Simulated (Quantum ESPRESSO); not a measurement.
# Simulated XPS, UPS and emission spectra of MnO2, part 14 of 28

What would valence photoemission of MnO2 look like, and what sets its shape?

Quantum ESPRESSO 7.5; DFT, PBE, plane waves, ultrasoft GBRV pseudopotentials, scalar-relativistic (the session's first sound run).

So far, absolute magnetization (μB): step 2 (the base run: self-consistent run) 6.19; step 6 (PBE+U ultrasoft GBRV) 6.87; step 10 (PBE+U ultrasoft GBRV, other starting moments) 6.43; step 12 (PBEsol ultrasoft GBRV, potentials gbrv-PBEsol-1.5) 6.19.

## 15. With PBEsol: bands

Level of this step: DFT, PBEsol, plane waves, ultrasoft GBRV pseudopotentials, scalar-relativistic (Quantum ESPRESSO).

The bands are solved at chosen points on the fixed potential.

bands.in

```
&control
  calculation = 'bands'
  prefix = 'pes'
  outdir = './tmp'
  pseudo_dir = './pp'
  verbosity = 'high'
/
&system
  ibrav = 0
  nat = 6
  ntyp = 2
  ecutwfc = 40.0
  ecutrho = 200.0
  occupations = 'smearing'
  nbnd = 45
  smearing = 'fd'
  degauss = 0.00147
  nspin = 2
  starting_magnetization(1) = 0.267
/
&electrons
  conv_thr = 3.6e-08
  mixing_beta = 0.3
  electron_maxstep = 120
  diago_full_acc = .true.
/
ATOMIC_SPECIES
Mn 54.9380 mn_pbesol_v1.5.uspp.F.UPF
O 15.9990 o_pbesol_v1.2.uspp.F.UPF
CELL_PARAMETERS angstrom
 4.398300000 0.000000000 0.000000000
 0.000000000 4.398300000 0.000000000
 0.000000000 0.000000000 2.873000000
ATOMIC_POSITIONS crystal
Mn 0.500000000 0.500000000 0.500000000
Mn 0.000000000 0.000000000 0.000000000
O 0.805150000 0.194850000 0.500000000
O 0.694850000 0.694850000 0.000000000
O 0.194850000 0.805150000 0.500000000
O 0.305150000 0.305150000 0.000000000
K_POINTS crystal
93
 0.00000000 0.00000000 0.00000000 1
 0.00000000 0.05000000 0.00000000 1
 0.00000000 0.10000000 0.00000000 1
 0.00000000 0.15000000 0.00000000 1
 0.00000000 0.20000000 0.00000000 1
 0.00000000 0.25000000 0.00000000 1
 ! [... 85 more points ...]
 0.50000000 0.50000000 0.45000000 1
 0.50000000 0.50000000 0.50000000 1
```

Command:

```sh
$ OMP_NUM_THREADS=1 mpirun -n 4 pw.x -nk 4 -in bands.in > bands.out
```

The program printed:

```text
[banner, memory and clock lines left out]
Program PWSCF v.7.5 starts

          URL

     Atomic positions and unit cell read from directory:
     ./tmp/pes.save/

     Message from routine setup:
     using ibrav=0 with symmetry is DISCOURAGED, use correct ibrav instead

     G-vector sticks info

     bravais-lattice index     =            0
     lattice parameter (alat)  =       8.3116  a.u.
     unit-cell volume          =     375.0610 (a.u.)^3
     number of atoms/cell      =            6
     number of atomic types    =            2
     number of electrons       =        54.00
     number of Kohn-Sham states=           45
     kinetic-energy cutoff     =      40.0000  Ry
     charge density cutoff     =     200.0000  Ry
     Exchange-correlation= SLA  PW   PSX  PSC
                           (   1   4  10   8   0   0   0)

     celldm(1)=   8.311582  celldm(2)=   0.000000  celldm(3)=   0.000000
     celldm(4)=   0.000000  celldm(5)=   0.000000  celldm(6)=   0.000000

     crystal axes: (cart. coord. in units of alat)
               a(1) = (   1.000000   0.000000   0.000000 )
               a(2) = (   0.000000   1.000000   0.000000 )
               a(3) = (   0.000000   0.000000   0.653207 )

     reciprocal axes: (cart. coord. in units 2 pi/alat)
               b(1) = (  1.000000  0.000000  0.000000 )
               b(2) = (  0.000000  1.000000  0.000000 )
               b(3) = (  0.000000  0.000000  1.530908 )

     PseudoPot. # 1 for Mn read from file:
     ./pp/mn_pbesol_v1.5.uspp.F.UPF
     Pseudo is Ultrasoft + core correction, Zval = 15.0
     Generated by new atomic code, or converted to UPF format
     Using radial grid of  859 points,  6 beta functions with:
                l(1) =   0
                l(2) =   0
                l(3) =   1
                l(4) =   1
                l(5) =   2
                l(6) =   2
     Q(r) pseudized with  8 coefficients,  rinner =    0.950   0.950   0.950
                                                       0.950   0.950

     PseudoPot. # 2 for O  read from file:
     ./pp/o_pbesol_v1.2.uspp.F.UPF
     Pseudo is Ultrasoft + core correction, Zval =  6.0
     Generated by new atomic code, or converted to UPF format
     Using radial grid of  737 points,  5 beta functions with:
                l(1) =   0
                l(2) =   0
                l(3) =   1
                l(4) =   1
                l(5) =   2
     Q(r) pseudized with  8 coefficients,  rinner =    0.900   0.900   0.900
                                                       0.900   0.900

     atomic species   valence    mass     pseudopotential
     Mn               15.00    54.93800     Mn( 1.00)
     O                 6.00    15.99900     O ( 1.00)

     Starting magnetic structure
     atomic species   magnetization
     Mn              0.267
     O               0.000

     16 Sym. Ops., with inversion, found ( 8 have fractional translation)

                                    s                        frac. trans.

      isym =  1     identity

 cryst.   s( 1) = (     1          0          0      )
                  (     0          1          0      )
                  (     0          0          1      )

 cart.    s( 1) = (  1.0000000  0.0000000  0.0000000 )
                  (  0.0000000  1.0000000  0.0000000 )
                  (  0.0000000  0.0000000  1.0000000 )

      isym =  2     180 deg rotation - cart. axis [0,0,1]

 cryst.   s( 2) = (    -1          0          0      )
                  (     0         -1          0      )
                  (     0          0          1      )

 cart.    s( 2) = ( -1.0000000  0.0000000  0.0000000 )
                  (  0.0000000 -1.0000000  0.0000000 )
                  (  0.0000000  0.0000000  1.0000000 )

      isym =  3     180 deg rotation - cart. axis [0,1,0]

 cryst.   s( 3) = (    -1          0          0      )    f =(  0.5000000 )
                  (     0          1          0      )       (  0.5000000 )
                  (     0          0         -1      )       (  0.5000000 )

 cart.    s( 3) = ( -1.0000000  0.0000000  0.0000000 )    f =(  0.5000000 )
                  (  0.0000000  1.0000000  0.0000000 )       (  0.5000000 )
                  (  0.0000000  0.0000000 -1.0000000 )       (  0.3266035 )

      isym =  4     180 deg rotation - cart. axis [1,0,0]

 cryst.   s( 4) = (     1          0          0      )    f =(  0.5000000 )
                  (     0         -1          0      )       (  0.5000000 )
                  (     0          0         -1      )       (  0.5000000 )

 cart.    s( 4) = (  1.0000000  0.0000000  0.0000000 )    f =(  0.5000000 )
                  (  0.0000000 -1.0000000  0.0000000 )       (  0.5000000 )
                  (  0.0000000  0.0000000 -1.0000000 )       (  0.3266035 )

      isym =  5     180 deg rotation - cart. axis [1,1,0]

 cryst.   s( 5) = (     0          1          0      )
                  (     1          0          0      )
                  (     0          0         -1      )

 cart.    s( 5) = (  0.0000000  1.0000000  0.0000000 )
                  (  1.0000000  0.0000000  0.0000000 )
                  (  0.0000000  0.0000000 -1.0000000 )

      isym =  6     180 deg rotation - cart. axis [1,-1,0]

 cryst.   s( 6) = (     0         -1          0      )
                  (    -1          0          0      )
                  (     0          0         -1      )

 cart.    s( 6) = (  0.0000000 -1.0000000  0.0000000 )
                  ( -1.0000000  0.0000000  0.0000000 )
                  (  0.0000000  0.0000000 -1.0000000 )

      isym =  7      90 deg rotation - cart. axis [0,0,-1]

 cryst.   s( 7) = (     0         -1          0      )    f =(  0.5000000 )
                  (     1          0          0      )       (  0.5000000 )
                  (     0          0          1      )       (  0.5000000 )

 cart.    s( 7) = (  0.0000000  1.0000000  0.0000000 )    f =(  0.5000000 )
                  ( -1.0000000  0.0000000  0.0000000 )       (  0.5000000 )
                  (  0.0000000  0.0000000  1.0000000 )       (  0.3266035 )

      isym =  8      90 deg rotation - cart. axis [0,0,1]

 cryst.   s( 8) = (     0          1          0      )    f =(  0.5000000 )
                  (    -1          0          0      )       (  0.5000000 )
                  (     0          0          1      )       (  0.5000000 )

 cart.    s( 8) = (  0.0000000 -1.0000000  0.0000000 )    f =(  0.5000000 )
                  (  1.0000000  0.0000000  0.0000000 )       (  0.5000000 )
                  (  0.0000000  0.0000000  1.0000000 )       (  0.3266035 )

      isym =  9     inversion

 cryst.   s( 9) = (    -1          0          0      )
[...]
k(   91) = (   0.5000000   0.5000000   0.4000000), wk =   0.0107527
        k(   92) = (   0.5000000   0.5000000   0.4500000), wk =   0.0107527
        k(   93) = (   0.5000000   0.5000000   0.5000000), wk =   0.0107527

     Dense  grid:    17973 G-vectors     FFT dimensions: (  40,  40,  30)

     Smooth grid:    12801 G-vectors     FFT dimensions: (  36,  36,  24)

     Dynamical RAM for                 wfc:       1.10 MB

     Dynamical RAM for     wfc (w. buffer):       1.10 MB

     Dynamical RAM for           str. fact:       0.55 MB

     Dynamical RAM for           local pot:       0.00 MB

     Dynamical RAM for          nlocal pot:       2.15 MB

     Dynamical RAM for                qrad:       2.27 MB

     Dynamical RAM for          rho,v,vnew:       3.84 MB

     Dynamical RAM for           G-vectors:       1.13 MB

     Dynamical RAM for          h,s,v(r/c):       0.37 MB

     Dynamical RAM for          <psi|beta>:       0.06 MB

     Dynamical RAM for                 psi:       2.20 MB

     Dynamical RAM for                hpsi:       2.20 MB

     Dynamical RAM for                spsi:       2.20 MB

     Dynamical RAM for      wfcinit/wfcrot:       2.25 MB

     Dynamical RAM for           addusdens:      13.51 MB

     Check: negative core charge=   -0.000051
     Generating pointlists ...
     new r_m :   0.1763 (alat units)  1.4651 (a.u.) for type    1
     new r_m :   0.1763 (alat units)  1.4651 (a.u.) for type    2

     The potential is recalculated from file :
     ./tmp/pes.save/charge-density

     Starting wfcs are   42 randomized atomic wfcs +    3 random wfcs

     Band Structure Calculation
     Davidson diagonalization with overlap

     Computing kpt #:     1  of    47 on this pool

     Computing kpt #:     2  of    47 on this pool

     Computing kpt #:     3  of    47 on this pool

     Computing kpt #:     4  of    47 on this pool

     Computing kpt #:     5  of    47 on this pool

     Computing kpt #:     6  of    47 on this pool

     Computing kpt #:     7  of    47 on this pool

     Computing kpt #:     8  of    47 on this pool

     Computing kpt #:     9  of    47 on this pool

     Computing kpt #:    10  of    47 on this pool

     Computing kpt #:    11  of    47 on this pool

     Computing kpt #:    12  of    47 on this pool

     Computing kpt #:    13  of    47 on this pool

     Computing kpt #:    14  of    47 on this pool

     Computing kpt #:    15  of    47 on this pool

     Computing kpt #:    16  of    47 on this pool

[...]
Computing kpt #:    40  of    47 on this pool

     Computing kpt #:    41  of    47 on this pool

     Computing kpt #:    42  of    47 on this pool

     Computing kpt #:    43  of    47 on this pool

     Computing kpt #:    44  of    47 on this pool

     Computing kpt #:    45  of    47 on this pool

     Computing kpt #:    46  of    47 on this pool

     Computing kpt #:    47  of    47 on this pool

     ethr =  6.67E-11,  avg # of iterations = 26.6

     End of band structure calculation

 ------ SPIN UP ------------

          k = 0.0000 0.0000 0.0000 (  1583 PWs)   bands (ev):

   -71.0115 -71.0087 -39.8842 -39.8753 -39.8211 -39.8211 -39.7337 -39.7337
    -9.2938  -7.3992  -6.9688  -6.9688   2.5501   3.2162   3.9028   4.7207
     4.7207   6.5531   6.5531   7.1057   7.9459   8.1270   8.2429   8.2429
     8.4000   8.9744   9.4666   9.4666  10.0568  10.4950  10.6916  13.4262
    13.4262  14.1643  18.2010  21.4809  21.4809  23.9932  25.2381  25.6590
    28.1304  29.1448  29.1448  29.2663  30.3416

          k = 0.0000 0.0500 0.0000 (  1597 PWs)   bands (ev):

   -71.0115 -71.0087 -39.8842 -39.8754 -39.8211 -39.8211 -39.7338 -39.7338
    -9.2838  -7.4099  -6.9735  -6.9696   2.5698   3.2247   3.9197   4.7219
     4.7230   6.5184   6.5367   7.0921   7.9536   8.1192   8.2008   8.2687
     8.3992   9.0093   9.4339   9.4591  10.0482  10.5587  10.6842  13.4185
    13.4215  14.1531  18.2376  21.4845  21.4932  23.9920  25.2326  25.6764
    28.1176  29.1264  29.1537  29.2943  30.3637

          k = 0.0000 0.1000 0.0000 (  1601 PWs)   bands (ev):

   -71.0114 -71.0088 -39.8840 -39.8755 -39.8210 -39.8210 -39.7339 -39.7339
    -9.2540  -7.4429  -6.9858  -6.9720   2.6272   3.2496   3.9708   4.7257
     4.7298   6.4237   6.4880   7.0563   7.9250   8.0944   8.1379   8.3410
     8.3980   9.0939   9.3584   9.4392  10.0238  10.6572  10.7304  13.3963
    13.4078  14.1191  18.3450  21.4928  21.5311  23.9864  25.2191  25.7264
    28.0814  29.0751  29.1735  29.3775  30.4298

          k = 0.0000 0.1500 0.0000 (  1603 PWs)   bands (ev):

   -71.0113 -71.0089 -39.8838 -39.8758 -39.8208 -39.8207 -39.7342 -39.7341
[...]
28.0267  29.0028  29.1831  29.5139  30.5390

          k = 0.0000 0.2000 0.0000 (  1599 PWs)   bands (ev):

[...]
27.9601  28.9282  29.1457  29.7003  30.6897

          k = 0.0000 0.2500 0.0000 (  1595 PWs)   bands (ev):

[...]
27.8873  28.8756  29.0198  29.9326  30.8789

          k = 0.0000 0.3000 0.0000 (  1619 PWs)   bands (ev):

[...]
27.8131  28.7887  28.8711  30.2064  31.1028

          k = 0.0000 0.3500 0.0000 (  1611 PWs)   bands (ev):

[...]
27.7433  28.4830  28.9376  30.5174  30.9836

          k = 0.0000 0.4000 0.0000 (  1616 PWs)   bands (ev):

[...]
27.6905  28.1651  29.0880  30.4887  30.8610

          k = 0.0000 0.4500 0.0000 (  1620 PWs)   bands (ev):

[...]
27.6776  27.9014  29.3252  30.0365  31.2328

          k = 0.0000 0.5000 0.0000 (  1628 PWs)   bands (ev):

[...]
27.7378  27.7378  29.6444  29.6444  31.6279

          k = 0.0500 0.5000 0.0000 (  1630 PWs)   bands (ev):

[...]
27.7296  27.7296  29.6765  29.6765  31.6295

          k = 0.1000 0.5000 0.0000 (  1616 PWs)   bands (ev):

[...]
27.7057  27.7057  29.7628  29.7628  31.6347

          k = 0.1500 0.5000 0.0000 (  1612 PWs)   bands (ev):

[...]
27.6686  27.6686  29.8753  29.8753  31.6438

          k = 0.2000 0.5000 0.0000 (  1620 PWs)   bands (ev):

[...]
27.6237  27.6237  29.9751  29.9751  31.6569

          k = 0.2500 0.5000 0.0000 (  1618 PWs)   bands (ev):

[...]
27.5784  27.5784  30.0206  30.0206  31.6733

[...]
26.4895  26.4895  27.3875  27.3875  28.3940

          k = 0.0000 0.3000 0.7655 (  1602 PWs)   bands (ev):

[...]
26.5307  26.5307  27.2938  27.2938  28.2182

          k = 0.0000 0.3500 0.7655 (  1592 PWs)   bands (ev):

[...]
26.5790  26.5790  27.1777  27.1777  28.0320

          k = 0.0000 0.4000 0.7655 (  1584 PWs)   bands (ev):

[...]
26.6305  26.6305  27.0616  27.0616  27.8480

          k = 0.0000 0.4500 0.7655 (  1584 PWs)   bands (ev):

[...]
26.6800  26.6800  26.9622  26.9622  27.6984

          k = 0.0000 0.5000 0.7655 (  1592 PWs)   bands (ev):

[...]
26.7138  26.7138  26.9122  26.9122  27.6369

          k = 0.0500 0.5000 0.7655 (  1572 PWs)   bands (ev):

[...]
26.7377  26.7377  26.9578  26.9578  27.7435

          k = 0.1000 0.5000 0.7655 (  1592 PWs)   bands (ev):

[...]
5.3989   5.3989   6.3131   6.3131   6.8750   6.8750   8.0526   8.0526
     8.6264   8.6264   8.7917   8.7917  10.7177  10.7177  10.9798  10.9798
    13.8702  13.8702  22.7341  22.7341  24.3900  24.3900  26.3781  26.3781
    26.6736  26.6736  27.1335  27.1335  27.9833

          k = 0.1500 0.5000 0.7655 (  1596 PWs)   bands (ev):

   -71.0010 -71.0010 -39.9920 -39.9920 -39.8015 -39.8015 -39.7274 -39.7274
    -7.4561  -7.4561  -7.3140  -7.3140   3.5642   3.5642   4.5004   4.5004
     5.3538   5.3538   6.2166   6.2166   7.0072   7.0072   8.0950   8.0950
     8.6282   8.6282   8.8648   8.8648  10.6714  10.6714  11.0837  11.0837
    13.7892  13.7892  22.6447  22.6447  24.2837  24.2837  26.1669  26.1669
[... further rows ...]
```

Run time: 31 s. Hardware: 4 MPI ranks of Arm Neoverse V2, shared host.

Electronic bands along the path, in eV, zero at the Fermi level; # counts the bands kept:

```
    point  up #17  up #18  up #19  up #20  down #12  down #13  down #14  down #15
        Γ   -0.75   -0.31   -0.12    2.62     -0.46      0.04      0.34      0.49
  halfway   -0.89   -0.30    0.70    2.47     -0.72      0.36      0.71      0.72
        X   -0.71   -0.71    2.11    2.11     -1.32      0.72      0.72      1.07
  halfway   -0.28   -0.28    1.75    1.75     -1.79      0.47      0.47      0.78
        M   -0.04   -0.04    1.37    1.37     -2.04      0.08      0.08      0.50
  halfway   -0.60   -0.17    0.83    2.36     -0.98      0.11      0.49      0.77
        Γ   -0.75   -0.31   -0.12    2.62     -0.46      0.04      0.34      0.49
  halfway   -0.58   -0.41    0.52    1.79     -1.02      0.52      0.56      0.92
        Z   -0.17   -0.17    1.16    1.16     -2.52      1.00      1.00      1.36
  halfway   -0.11   -0.11    0.43    0.43     -2.46      0.85      0.85      1.02
        R   -0.05   -0.05    0.09    0.09     -1.68      0.20      0.20      1.03
  halfway   -0.28   -0.28    0.59    0.59     -1.61      0.49      0.49      1.04
        A   -0.78   -0.78    1.60    1.60     -1.57      1.02      1.02      1.05
  halfway   -0.49   -0.02    0.02    1.59     -1.87      0.45      1.02      1.04
        Z   -0.17   -0.17    1.16    1.16     -2.52      1.00      1.00      1.36
jump to X   -0.71   -0.71    2.11    2.11     -1.32      0.72      0.72      1.07
  halfway   -0.61   -0.61    0.85    0.85     -1.57      0.82      0.82      1.30
        R   -0.05   -0.05    0.09    0.09     -1.68      0.20      0.20      1.03
jump to M   -0.04   -0.04    1.37    1.37     -2.04      0.08      0.08      0.50
  halfway   -0.48   -0.48    1.75    1.75     -2.48      0.73      0.73      1.07
        A   -0.78   -0.78    1.60    1.60     -1.57      1.02      1.02      1.05
```

Of the bands kept, 1 crosses the Fermi level on this path, both spins counted.

(Part 14 of 28 ends here.)

[Logs are printed without paths, hosts, clocks, repeated set-up lines and the standing remarks that a program may print on its own settings, such as how far it seeks lower states.]

[Hosts, paths, dates, database ids (printed as entryN), source tags and the programs' standing remarks are cut or masked in the printed files.]

[Maps of the electrostatic potential energy from the unnamed code leave out the sawtooth potential of an applied field or a dipole correction, so their vacuum need not be flat; work functions include it.]

[Peak lists hold at most the 14 tallest peaks of each spectrum; further lines can be left out.]
